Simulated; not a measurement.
# MoSi2P4 bilayer (AB) in a perpendicular field, part 2 of 4

What dipole does a perpendicular field induce in the MoSi2P4 bilayer (AB), and does the gap follow? A positive field points along +c.

Plane-wave DFT, PBEsol-D3(BJ), built-in PAW (the session's first sound run).

So far. Step 2 (Relaxing the slab): The lattice constant a goes from 3.480 to 3.380 Å.

### Step 3. Atoms held, field 0, start network

A sawtooth potential applies the field, turning back in the middle of the vacuum. With the dipole correction the typed value is the field outside the slab. The induced dipole is small, so the SCF threshold is tight.

The cell differs from the one that the last finished run ended in (c 70.427 → 39.606 Å).

input.yaml reads:

```yaml
crystal:
  lattice:
    - [3.3801548456, 0.0, 0.0]
    - [-1.6900774228, 2.9272999651, 0.0]
    - [0.0, 0.0, 39.6059491223]
  atoms:
    - { symbol: P, position: [0.0, 0.0, 0.2272385891] }
    - { symbol: Si, position: [0.3333333333, 0.6666666667, 0.2538674175] }
    - { symbol: P, position: [0.3333333333, 0.6666666667, 0.310140104] }
    - { symbol: Mo, position: [0.0, 0.0, 0.3462227125] }
    - { symbol: P, position: [0.3333333333, 0.6666666667, 0.382331152] }
    - { symbol: Si, position: [0.3333333333, 0.6666666667, 0.438483417] }
    - { symbol: P, position: [0.0, 0.0, 0.4651579289] }
    - { symbol: P, position: [0.3333333333, 0.6666666667, 0.5349585231] }
    - { symbol: Si, position: [0.6666666667, 0.3333333333, 0.561541871] }
    - { symbol: P, position: [0.6666666667, 0.3333333333, 0.6177197367] }
    - { symbol: Mo, position: [0.3333333333, 0.6666666667, 0.6537808834] }
    - { symbol: P, position: [0.6666666667, 0.3333333333, 0.6898624936] }
    - { symbol: Si, position: [0.6666666667, 0.3333333333, 0.7461326459] }
    - { symbol: P, position: [0.3333333333, 0.6666666667, 0.7727614109] }
kpoints:
  mp_grid: { grid: [18, 18, 1] }
  band_path:
    path: [[0, 0, 0], [0.5, 0, 0], [0.33333333, 0.33333333, 0], [0, 0, 0]]
    npoints: 16
hamiltonian:
  xc: pbesol
  dispersion: d3bj
scf:
  occupations: { method: fermi_dirac, width: 0.02585 }
  convergence: { dr2_threshold: 1.0e-10 }
efield:
  axis: 3
  dipole_correction: true
  ramp_position: 0.97
  ramp_width: 0.06
  amplitude: 0
output:
  dos: { projected: true, e_range: [-6, 5] }
  bader: true
  write_potential: true
  write_density: true
  volumetric_format: npy
  elf: true
```

Started as:

```
dft run input.yaml --threads 8 --pin off --max-ram 12288MiB --backend cpu --events-out ev --progress --plain --runs-dir out
```

Numbers of over 12 decimals in the logs are rounded to 6 here.

The log of the run:

```text
[...]
Crystal: 14 atoms, lattice volume = 391.890 Å³
Basis set: ecut = 420 eV, 7717 PW (Γ)
Bands: 56, of which v1, the nominal top of the filled ones, is band 42 counted from 1 (41 counted from 0)
Symmetry: 6 space group operations
[...]
k-points: 37 of 324 (time reversal used)
[...]
SCF iter   1: F=—  HF=-18210.625121 eV  |F-HF|=—  |Δ(HF+E_count)|=         —  Δρ=8.27e-3  dr2=2.49e0  ethr=1.77e-3  p=0.002 e·Å  D=1.14e-3 V/Å  ΔV_dip=-0.05 eV  dr2_dipole=1.55e-3  V_vac-E_F(+/−)=5.09/5.14 eV  ⟨swp⟩=10.8  Hψ=12951  notcnv=0  defer=31
efield: sawtooth ramp at fractional position 0.9700 (set: `efield.ramp_position`, or a place that a band, a saddle search or an elastic batch's reference lends), width 0.0600; the density the first Hamiltonian is built on has a dipole p = 0.002 e·Å; the dipole correction subtracts the counter field D = 1.14e-3 V/Å, which shifts the + side's vacuum level by -0.05 eV against the − side's; the planar-averaged density in the ramp window peaks in size at 6.7e-6 e/Å³
[...]
SCF iter   2: F=—  HF=-18210.457583 eV  |F-HF|=—  |Δ(HF+E_count)|=   1.68e-1  Δρ=6.96e-3  dr2=6.98e-1  ethr=1.77e-3  p=-0.006 e·Å  D=-2.88e-3 V/Å  ΔV_dip=0.11 eV  dr2_dipole=7.99e-4  V_vac-E_F(+/−)=4.52/4.41 eV  ⟨swp⟩=3.2  Hψ=3095  notcnv=0  defer=263
[...]
SCF iter  16: F=-18210.380590 eV  HF=-18210.380590 eV  |F-HF|=5.82e-11  |Δ(HF+E_count)|=  3.64e-12  Δρ=3.09e-8  dr2=8.18e-12  ethr=1.00e-12  p=-0.002 e·Å  D=-1.12e-3 V/Å  ΔV_dip=0.04 eV  dr2_dipole=1.26e-13  V_vac-E_F(+/−)=4.82/4.78 eV  ⟨swp⟩=14.2  Hψ=8003  notcnv=0
SCF 1 converged in 16 iterations: F = -18210.380590 eV  dr2 = 8.18e-12
[...]
NSCF: frozen V_eff on 49 k-points
efield: sawtooth ramp at fractional position 0.9700 (kept from the solve that this one continues, or follows in the run), width 0.0600; the density the first Hamiltonian is built on has a dipole p = -0.002 e·Å; the dipole correction subtracts the counter field D = -1.12e-3 V/Å, which shifts the + side's vacuum level by +0.04 eV against the − side's; the planar-averaged density in the ramp window peaks in size at 1.4e-6 e/Å³
[...]
SCF converged after 16 iterations
Free energy (F): -18210.380590 eV
[...]
Internal energy: -18210.380590 eV  (E = F + TS)
E sigma→0 (E₀):  -18210.380590 eV
Entropy (-TS):   -0.000000 eV (-0.000 meV/atom)
Fermi energy:    4.206026 eV
Dipole field:    D = -0.001119 V/Å  (p = -0.002423 e·Å, saw-weighted, corrected)
Work function:   Φ+ = 4.8223 eV   Φ− = 4.7780 eV
Levels:          The Fermi level and band energies are counted from a zero that moves with the ramp; work functions are not
[...]
--- Band table (eV; the first three rows and the last of 37) ---
  k-point 0: bands = [... 38 lower, 3.1463, 3.1463, 3.1520, 3.8516, 6.4180, 6.4180, 6.4709, 6.4709, ... 10 higher]
  k-point 1: bands = [... 38 lower, 3.0130, 3.0508, 3.2053, 3.8136, 6.3046, 6.3521, 6.5094, 6.5627, ... 10 higher]
  k-point 2: bands = [... 38 lower, 2.8088, 2.9354, 3.1768, 3.6647, 6.0227, 6.0903, 6.1695, 6.3371, ... 10 higher]
  k-point 36: bands = [... 38 lower, 2.6425, 2.7012, 3.4971, 3.5667, 4.5643, 4.6039, 4.7781, 5.0447, ... 10 higher]
--- Bader charges: 14 sites ---
  site symbol  charge [e]  shift [e]
     0      P     -1.4347     0.0228
     1     Si      1.9341     0.0302
     2      P     -0.9197     0.0086
     3     Mo      0.8402     0.0025
     4      P     -0.9228     0.0086
     5     Si      1.9297     0.0301
     6      P     -1.4260     0.0228
     7      P     -1.4319     0.0229
     8     Si      1.9332     0.0302
     9      P     -0.9221     0.0086
    10     Mo      0.8395     0.0025
    11      P     -0.9191     0.0086
    12     Si      1.9343     0.0302
    13      P     -1.4347     0.0228
  estimated error of the sums over rays = 9.1e-4 e
```

Wall time 40 s (8 threads of AMD EPYC 7B13 (Zen 3), shared host); peak memory 2 GiB.

This step gave:

```
dipole along the normal            : -0.002423 e·Å
gap along the path                 : 0.7126 eV
smallest direct gap along the path : 0.9975 eV
step between the vacuum levels     : 0.04428 eV
ionisation energy, upper face      : 5.177 eV
electron affinity, upper face      : 4.464 eV
ionisation energy, lower face      : 5.132 eV
gap, the smaller of path and mesh  : 0.7126 eV
```

Running mean over a fixed 2.8 Å (it still follows the layers) of the planar mean; the ramp of the sawtooth is left out. Table of electron's electrostatic potential energy less the Fermi level by z:

| z (Å) | electron's electrostatic potential energy less the Fermi level (eV) |
| --- | --- |
| 4 | 4.78 |
| 5 | 4.78 |
| 6 | 4.73 |
| 7 | 3.80 |
| 8 | -1.53 |
| 9 | -7.30 |
| 10 | -8.10 |
| 11 | -6.17 |
| 12 | -6.02 |
| 13 | -10.9 |
| 14 | -11.3 |
| 15 | -8.18 |
| 16 | -5.82 |
| 17 | -6.87 |
| 18 | -8.61 |
| 19 | -4.66 |
| 20 | -3.12 |
| 21 | -6.52 |
| 22 | -8.51 |
| 23 | -6.26 |
| 24 | -5.60 |
| 25 | -10.2 |
| 26 | -11.3 |
| 27 | -9.20 |
| 28 | -5.55 |
| 29 | -6.44 |
| 30 | -8.62 |
| 31 | -5.14 |
| 32 | 0.969 |
| 33 | 4.52 |
| 34 | 4.81 |
| 35 | 4.82 |
| 36 | 4.82 |

The density of states has structure finer than the step of the table below, so its rows give means over 0.2 eV, whole bins alone (the curve runs from -6 to 2.35 eV). Peaks (eV: height): -3.13: 16.0, -2.88: 17.5, -2.61: 14.3, -2.33: 13.9, -2.17: 23.9, -1.56: 12.5, 1.25: 13.1.

Table of density of states by energy, zero at the Fermi level of the run, which the smearing sets inside the gap; means over each step:

| energy (eV) | density of states (states/eV a cell) |
| --- | --- |
| -5.8 | 6.42 |
| -5.6 | 5.20 |
| -5.4 | 9.11 |
| -5.2 | 7.87 |
| -5.0 | 6.19 |
| -4.8 | 7.73 |
| -4.6 | 6.04 |
| -4.4 | 7.01 |
| -4.2 | 7.10 |
| -4.0 | 6.52 |
| -3.8 | 8.61 |
| -3.6 | 7.21 |
| -3.4 | 9.07 |
| -3.2 | 12.3 |
| -3.0 | 9.36 |
| -2.8 | 12.9 |
| -2.6 | 10.7 |
| -2.4 | 10.3 |
| -2.2 | 13.3 |
| -2.0 | 9.24 |
| -1.8 | 7.93 |
| -1.6 | 9.91 |
| -1.4 | 7.62 |
| -1.2 | 7.09 |
| -1.0 | 3.44 |
| -0.8 | 1.48 |
| -0.6 | 0.502 |
| -0.4 | 0.332 |
| -0.2 | 0 |
| 0.0 | 0 |
| 0.2 | 0 |
| 0.4 | 0.622 |
| 0.6 | 2.87 |
| 0.8 | 4.73 |
| 1.0 | 8.04 |
| 1.2 | 11.7 |
| 1.4 | 10.2 |
| 1.6 | 10.1 |
| 1.8 | 8.71 |
| 2.0 | 6.48 |
| 2.2 | 7.79 |

Projected DOS per atom over height of the atomic layer and energy from the Fermi level. Layers: P Si P Mo P Si P P Si P Mo P Si P from below.

Ten even steps from '_' (0.00 states/eV) to '@' (2.07 states/eV), each cell a mean:
```
..::::--::::....::::--::::..
....::==::::::..::::++::::..
::::::@@::::....::::@@::::::
......@@..::::..::..%%......
______--__..________--______
____________________________
____________________________
____________________________
______::____________--______
..__::##::__....__::##::__..
::__::**::..====..::**::__::
==..--**::..----..--##--..++
++..--**--..----..==++--..++
++..==##--..----..--**==::**
==::--++--::====::--++--::==
--..::--::..----..::--::..::
::..::--::..--::..::--::..::
::::::--::..::::..::--::..::
....::--::..::::..::--::....
....----::........------....
::::==--==::::::::--::--::::
..::::::::::::::::::::::::..
```
Columns: height of the atomic layer (Å) from 9 to 30.6 (not evenly spaced); rows upwards: energy from the Fermi level (eV) from -5.96 to 2.32.

The electronic bands at the labelled points (eV, zero at the Fermi level of the run, which the smearing sets inside the gap):

| point | band 39 | band 40 | band 41 | band 42 | band 43 | band 44 | band 45 | band 46 |
| --- | --- | --- | --- | --- | --- | --- | --- | --- |
| Γ | -1.06 | -1.06 | -1.05 | -0.35 | 2.21 | 2.21 | 2.26 | 2.26 |
| halfway | -2.01 | -1.63 | -1.48 | -1.38 | 1.06 | 1.29 | 1.42 | 1.67 |
| M | -1.95 | -1.91 | -1.13 | -1.08 | 0.74 | 0.81 | 0.98 | 1.03 |
| halfway | -1.94 | -1.76 | -1.08 | -1.05 | 0.68 | 0.78 | 1.04 | 1.11 |
| K | -1.56 | -1.50 | -0.71 | -0.64 | 0.36 | 0.40 | 0.57 | 0.84 |
| halfway | -1.85 | -1.63 | -1.55 | -1.47 | 1.20 | 1.25 | 1.51 | 1.62 |
| Γ | -1.06 | -1.06 | -1.05 | -0.35 | 2.21 | 2.21 | 2.26 | 2.26 |

ELF in the ca plane at fractional y = 0.667, with atoms of Si and P and Mo within 0.2 Å of it. It is the smooth field of the valence electrons, not physical close to the nuclei.

Ten even steps from '0' (0.00) to '9' (0.93), each cell a mean:
```
00000135777776531113432222234311135677763112
00000136787666421012321232123210135667773101
00000024677777642235653222366532246777752124
00000001245788655667886323788766557886421278
00000000012564348985367425753589843564201599
00000000001322349982016435500399933233101798
00000000012443349983136425621499833343101698
00000001124677557877787424786787745775311489
00000013456788754456875222578654457887641147
```
Columns run along c (16.0 Å, from fractional 0.13 to 0.53 of the cell), rows up along a (3.4 Å). Atoms in or near the plane, at fractional coordinates: Si at (0.25, 0.33), P at (0.31, 0.33), P at (0.38, 0.33), Si at (0.44, 0.33).

Valence density in the ca plane at fractional y = 0.667, with atoms of Si and P and Mo within 0.2 Å of it. It is the smooth field of the valence electrons, not physical close to the nuclei.

Ten steps, logarithmic in the rise over the least value, from '0' (0.0 e/Å³) to '9' (6.5 e/Å³), each cell a mean:
```
23444321112333332233443333344332233333211000
23444321112233332233443333344332233332210000
33443321123344332223444343444322233443321000
34443211234554322122344666443221223455432100
33432112345455421112346898643211123554543100
22332112354244421112247999743211123442454200
23332112354345421112247999743211123543453200
34443211345554321112345787543211123455543100
34443221223444332223344454443322223444321000
```
Columns run along c (16.0 Å, from fractional 0.43 to 0.84 of the cell), rows up along a (3.4 Å). Atoms in or near the plane, at fractional coordinates: Si at (0.44, 0.33), P at (0.53, 0.33), Mo at (0.65, 0.33), P at (0.77, 0.33).

Electrostatic potential energy in the ca plane at fractional y = 0.667, with atoms of Si and P and Mo within 0.2 Å of it. With pseudopotentials it is smooth inside the atoms' cores, unlike the true potential.

Values in eV, 5 rows by 16 columns, each cell a mean:
```
  3  -2   6   7   2  -2   4  -1   4   3  -1   4  -3   3   7   9
 -1   1   7   4  -1   1   5   2  -3  -1   2   5   0  -1   6   9
-38   0   7 -16 -36   3   7   4 -40 -32   5   7   1 -41  -8   8
-51  -2   7 -25 -48   3   8   3 -50 -41   5   8  -1 -55 -15   8
-11   2   7  -1  -9   3   6   3 -14 -10   4   6   2 -10   2   9
```
Columns run along c (16.0 Å, from fractional 0.43 to 0.84 of the cell; values clipped at the 3rd and 97th percentile), rows up along a (3.4 Å). Atoms in or near the plane, at fractional coordinates: Si at (0.44, 0.33), P at (0.53, 0.33), Mo at (0.65, 0.33), P at (0.77, 0.33).

The gap is 0.71 eV, with the valence edge 5.18 eV and the conduction edge 4.46 eV under the upper vacuum level.

### Step 4. Single point, field 0.03 V/Å

Edit input.yaml of step 3 so:

```diff
@@ -36,6 +36,4 @@
   ramp_width: 0.06
-  amplitude: 0
+  amplitude: 0.03
 output:
-  dos: { projected: true, e_range: [-6, 5] }
-  bader: true
   write_potential: true
@@ -43,2 +41 @@
   volumetric_format: npy
-  elf: true
```

The log of the run:

```text
[...]
Crystal: 14 atoms, lattice volume = 391.890 Å³
Basis set: ecut = 420 eV, 7717 PW (Γ)
Bands: 56, of which v1, the nominal top of the filled ones, is band 42 counted from 1 (41 counted from 0)
Symmetry: 6 space group operations
[...]
k-points: 37 of 324 (time reversal used)
[...]
k-point 0: bands = [... 38 lower, 3.1529, 3.1640, 3.1640, 3.8523, 6.4060, 6.4060, 6.4828, 6.4828, ... 10 higher]
  k-point 1: bands = [... 38 lower, 3.0152, 3.0666, 3.2065, 3.8143, 6.2912, 6.3655, 6.4975, 6.5679, ... 10 higher]
  k-point 2: bands = [... 38 lower, 2.8208, 2.9355, 3.1778, 3.6658, 6.0136, 6.0941, 6.1706, 6.3410, ... 10 higher]
  k-point 36: bands = [... 38 lower, 2.6266, 2.7169, 3.4837, 3.5800, 4.5508, 4.6173, 4.7700, 5.0585, ... 10 higher]
[key lines of the parts left out:]
SCF converged after 23 iterations
Free energy (F): -18210.381073 eV
Fermi energy:    4.201390 eV
Dipole field:    D = 0.015993 V/Å  (p = 0.034637 e·Å, saw-weighted, corrected)
```

Wall time 26 s (8 threads); peak memory 1.8 GiB; 3.4 min of CPU time.

The dipole is 0.0346 e·Å, 0.0371 e·Å from its value without field, and the gap 0.699 eV.

### Step 5. Atoms held, field -0.03 V/Å

Edit input.yaml of step 4 so:

```diff
@@ -36,3 +36,3 @@
   ramp_width: 0.06
-  amplitude: 0.03
+  amplitude: -0.03
 output:
```

The log of the run:

```text
[...]
Crystal: 14 atoms, lattice volume = 391.890 Å³
Basis set: ecut = 420 eV, 7717 PW (Γ)
Bands: 56, of which v1, the nominal top of the filled ones, is band 42 counted from 1 (41 counted from 0)
Symmetry: 6 space group operations
[...]
k-points: 37 of 324 (time reversal used)
[...]
k-point 0: bands = [... 38 lower, 3.1343, 3.1343, 3.1519, 3.8512, 6.4281, 6.4281, 6.4605, 6.4605, ... 10 higher]
  k-point 1: bands = [... 38 lower, 3.0155, 3.0413, 3.2052, 3.8130, 6.3176, 6.3388, 6.5194, 6.5524, ... 10 higher]
  k-point 2: bands = [... 38 lower, 2.8026, 2.9347, 3.1769, 3.6640, 6.0285, 6.0859, 6.1705, 6.3347, ... 10 higher]
  k-point 36: bands = [... 38 lower, 2.6585, 2.6855, 3.5103, 3.5534, 4.5776, 4.5905, 4.7857, 5.0308, ... 10 higher]
[key lines of the parts left out:]
SCF converged after 21 iterations
Free energy (F): -18210.381219 eV
Fermi energy:    4.208629 eV
Dipole field:    D = -0.018227 V/Å  (p = -0.039475 e·Å, saw-weighted, corrected)
```

The job ended after 25 s (8 threads; peak memory 1.8 GiB; 3.3 min of CPU time).

The dipole is -0.0395 e·Å, -0.0371 e·Å from its value without field, and the gap 0.726 eV.

### Step 6. Single point, field 0.15 V/Å

Edit input.yaml of step 5 so:

```diff
@@ -34,5 +34,5 @@
   dipole_correction: true
-  ramp_position: 0.97
-  ramp_width: 0.06
-  amplitude: -0.03
+  ramp_position: 0.9689
+  ramp_width: 0.0621
+  amplitude: 0.15
 output:
```

The log of the run:

```text
[...]
Crystal: 14 atoms, lattice volume = 391.890 Å³
Basis set: ecut = 420 eV, 7717 PW (Γ)
Bands: 56, of which v1, the nominal top of the filled ones, is band 42 counted from 1 (41 counted from 0)
Symmetry: 6 space group operations
[...]
k-points: 37 of 324 (time reversal used)
[...]
k-point 0: bands = [... 38 lower, 3.1637, 3.2441, 3.2441, 3.8568, 6.3536, 6.3536, 6.5315, 6.5315, ... 10 higher]
  k-point 1: bands = [... 38 lower, 3.0292, 3.1445, 3.2221, 3.8198, 6.2353, 6.4172, 6.4454, 6.5145, ... 10 higher]
  k-point 2: bands = [... 38 lower, 2.8926, 2.9305, 3.1917, 3.6730, 5.9614, 6.0872, 6.1995, 6.3677, ... 10 higher]
  k-point 36: bands = [... 38 lower, 2.5640, 2.7810, 3.4301, 3.6328, 4.4969, 4.6704, 4.7340, 5.1127, ... 10 higher]
[key lines of the parts left out:]
SCF converged after 21 iterations
Free energy (F): -18210.394124 eV
Fermi energy:    4.178074 eV
Dipole field:    D = 0.084440 V/Å  (p = 0.182875 e·Å, saw-weighted, corrected)
```

The job ended after 26 s (8 threads; peak memory 1.8 GiB; 3.3 min of CPU time).

The dipole is 0.183 e·Å, 0.185 e·Å from its value without field, and the gap 0.640 eV.

### Step 7. Atoms held, field 0.25 V/Å

Edit input.yaml of step 6 so:

```diff
@@ -36,3 +36,3 @@
   ramp_width: 0.0621
-  amplitude: 0.15
+  amplitude: 0.25
 output:
```

The log of the run:

```text
[...]
Crystal: 14 atoms, lattice volume = 391.890 Å³
Basis set: ecut = 420 eV, 7717 PW (Γ)
Bands: 56, of which v1, the nominal top of the filled ones, is band 42 counted from 1 (41 counted from 0)
Symmetry: 6 space group operations
[...]
k-points: 37 of 324 (time reversal used)
[...]
k-point 0: bands = [... 38 lower, 3.1801, 3.3129, 3.3129, 3.8629, 6.3075, 6.3075, 6.5685, 6.5685, ... 10 higher]
  k-point 1: bands = [... 38 lower, 3.0428, 3.2128, 3.2466, 3.8269, 6.1864, 6.3993, 6.4533, 6.4746, ... 10 higher]
  k-point 2: bands = [... 38 lower, 2.9213, 2.9591, 3.2134, 3.6824, 5.9088, 6.0637, 6.2368, 6.4000, ... 10 higher]
  k-point 36: bands = [... 38 lower, 2.5130, 2.8353, 3.3848, 3.6760, 4.4515, 4.7000, 4.7139, 5.1545, ... 10 higher]
[key lines of the parts left out:]
SCF converged after 22 iterations
Free energy (F): -18210.418590 eV
Fermi energy:    4.158776 eV
Dipole field:    D = 0.141498 V/Å  (p = 0.306446 e·Å, saw-weighted, corrected)
```

It took 26 s on 8 threads; peak memory 1.8 GiB; 3.3 min of CPU time.

The dipole is 0.306 e·Å, 0.309 e·Å from its value without field, and the gap 0.589 eV.

### Step 8. Single point, field -0.25 V/Å

Edit input.yaml of step 7 so:

```diff
@@ -36,4 +36,6 @@
   ramp_width: 0.0621
-  amplitude: 0.25
+  amplitude: -0.25
 output:
+  dos: { projected: true, e_range: [-6, 5] }
+  bader: true
   write_potential: true
@@ -41 +43,2 @@
   volumetric_format: npy
+  elf: true
```

The log of the run:

```text
[...]
Crystal: 14 atoms, lattice volume = 391.890 Å³
Basis set: ecut = 420 eV, 7717 PW (Γ)
Bands: 56, of which v1, the nominal top of the filled ones, is band 42 counted from 1 (41 counted from 0)
Symmetry: 6 space group operations
[...]
k-points: 37 of 324 (time reversal used)
[...]
2      P     -0.9188     0.0086
     3     Mo      0.8402     0.0025
     4      P     -0.9235     0.0086
     5     Si      1.9310     0.0301
     6      P     -1.4320     0.0228
     7      P     -1.4257     0.0229
     8     Si      1.9315     0.0302
     9      P     -0.9211     0.0086
    10     Mo      0.8395     0.0025
    11      P     -0.9199     0.0086
    12     Si      1.9355     0.0302
    13      P     -1.4485     0.0228
  estimated error of the sums over rays = 9.3e-4 e
[key lines of the parts left out:]
SCF converged after 22 iterations
Free energy (F): -18210.419799 eV
Fermi energy:    4.172201 eV
Dipole field:    D = -0.143722 V/Å  (p = -0.311261 e·Å, saw-weighted, corrected)
```

Wall time 44 s (8 threads); peak memory 2 GiB; 5.8 min of CPU time.

The dipole is -0.311 e·Å, -0.309 e·Å from its value without field, and the gap 0.636 eV.

[end of part 2 of 4]

[Logs are printed without paths, hosts, clocks, repeated set-up lines and the standing remarks that a program may print on its own settings, such as how far it seeks lower states.]

[Hosts, paths, dates, database ids (printed as entryN), source tags and the programs' standing remarks are cut or masked in the printed files.]

[Maps of the electrostatic potential energy from the program leave out the sawtooth potential of an applied field or a dipole correction, so their vacuum need not be flat; planar profiles and work functions include it.]

[The density of states shown here was stored with 400 of the rows of the run's finer table, so its peaks can read low, often by over a quarter, or be missed, and its means over a window can be off by a tenth or more.]
